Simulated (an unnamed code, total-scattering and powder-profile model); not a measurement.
**The PDF of ZnGaGeH**

Cell: a = 3.9621 Å, b = 3.9621 Å, c = 5.2002 Å, α = 90.00°, β = 90.00°, γ = 120.00°. All sites:

| atom | x | y | z |
| --- | --- | --- | --- |
| Ge | 2/3 | 1/3 | 0.3451 |
| Ga | 0 | 0 | 0.5691 |
| Zn | 1/3 | 2/3 | 0.1075 |
| H | 0 | 0 | 0.8814 |

The structure is made up (other elements in a known structure type) and was relaxed with DFT (PBE) in that symmetry; it need not be stable.

G(r) = 4πr[ρ(r) − ρ₀] is calculated in real space: each pair gives a Gaussian of variance (Ui + Uj)(1 − δ₂/r² + Qbroad²r²) and weight bi bj/⟨b⟩², damped by exp(−(Qdamp r)²/2) and cut at Qmax. Settings: X-ray weights (bi = Z) (H as D), Uiso Ge 0.0085, Ga 0.0067, Zn 0.0077, H 0.0147 Å², Qmax 27 Å⁻¹, Qdamp 0.045 Å⁻¹, Qbroad 0.017 Å⁻¹, δ₂ 2 Å², r up to 20.0 Å.

Q: Where are the maxima of G(r), and which pairs make the first ones?

| maximum (Å) | G (Å⁻²) | heaviest pairs near it |
| --- | --- | --- |
| 2.58 | 5.9 | Ge–Ga 2.567 Å, 3 per Ge on average; Ge–Zn 2.600 Å, 3 per Ge on average |
| 3.32 | 0.6 | Ga–Zn 3.316 Å, 3 per Ga on average |
| 3.96 | 4.0 | Ge–Ge 3.962 Å, 6 per Ge on average; Ga–Ga 3.962 Å, 6 per Ga on average; Zn–Zn 3.962 Å, 6 per Zn on average |

Weights bi bj/⟨b⟩² an atom pair: Ge–Ge 1.85, Ge–Ga 1.80, Ge–Zn 1.74, Ge–H 0.06, Ga–Ga 1.74, Ga–Zn 1.68, Ga–H 0.06, Zn–Zn 1.63, Zn–H 0.05, H–H 0.00.

Further pairs under 3.3 Å, not among the heaviest above: Ga–H 1.624 Å, 1 per Ga; Zn–H 2.572 Å, 3 per Zn.

Maxima of clear prominence from the shortest distance on, r in Å (G in Å⁻²): 2.58 (5.9), 3.32 (0.6), 3.96 (4.0), 4.67 (3.3), 5.22 (0.3), 6.14 (3.6), 6.56 (7.6), 7.25 (-0.4), 7.91 (0.7), 8.65 (4.8), 9.47 (2.5), 10.42 (3.6), 11.12 (1.3), 11.75 (5.4), 12.42 (2.3), 13.01 (5.5), 13.66 (-1.9), 14.25 (2.2), 14.72 (3.0), 15.21 (5.4), 15.74 (-0.7), 16.13 (0.2), 16.64 (1.8), 17.21 (1.2), 17.64 (2.0), 18.05 (2.3), 18.87 (7.3).

```text
 1.00  -0.72   1.20  -0.86   1.40  -0.99   1.60  -1.03
 1.80  -1.25   2.00  -1.41   2.20  -1.55   2.40   0.05
 2.60   5.78   2.80  -1.02   3.00  -2.07   3.20  -0.62
 3.40   0.14   3.60   0.19   3.80   0.49   4.00   3.58
 4.20  -2.03   4.40  -2.01   4.60   2.55   4.80   0.91
 5.00  -2.11   5.20   0.31   5.40  -1.50   5.60  -3.63
 5.80  -3.69   6.00   0.23   6.20   2.99   6.40   2.54
 6.60   7.31   6.80   3.11   7.00  -1.51   7.20  -0.68
 7.40  -2.66   7.60  -4.60   7.80  -0.99   8.00  -0.55
 8.20  -2.21   8.40   0.47   8.60   4.38   8.80   2.04
 9.00  -2.17   9.20   0.50   9.40   1.86   9.60   0.20
 9.80  -3.35  10.00  -0.04  10.20   0.09  10.40   3.57
10.60  -0.60  10.80  -3.15  11.00  -0.65  11.20   0.17
11.40  -3.60  11.60   1.56  11.80   4.85  12.00  -1.22
12.20  -0.90  12.40   2.24  12.60  -0.76  12.80   0.99
13.00   5.45  13.20  -0.76  13.40  -3.85  13.60  -2.19
13.80  -3.00  14.00  -2.67  14.20   1.85  14.40   0.17
14.60   1.35  14.80   1.83  15.00  -0.99  15.20   5.33
15.40  -0.72  15.60  -1.65  15.80  -0.93  16.00  -0.93
16.20  -0.14  16.40  -1.78  16.60   1.60  16.80  -0.73
17.00  -1.13  17.20   1.15  17.40  -0.60  17.60   1.76
17.80   0.49  18.00   2.09  18.20   0.12  18.40  -2.52
18.60  -2.63  18.80   5.81  19.00   3.55  19.20  -3.93
19.40  -4.79  19.60  -1.50  19.80  -0.19  20.00   0.46
```
(pairs of r in Å and G in Å⁻²)

Measured cost: 25 s on 4 threads of Intel Xeon Platinum 8375C at 2.90GHz (Ice Lake), shared host (unnamed code, cell relaxation, PBE, ZnGaGeH, 4 atoms, k-mesh 8×8×6, cutoff 420 eV).

[Logs are printed without paths, hosts, clocks, repeated set-up lines and the standing remarks that a program may print on its own settings, such as how far it seeks lower states.]

[A formula made up here can match a known compound.]
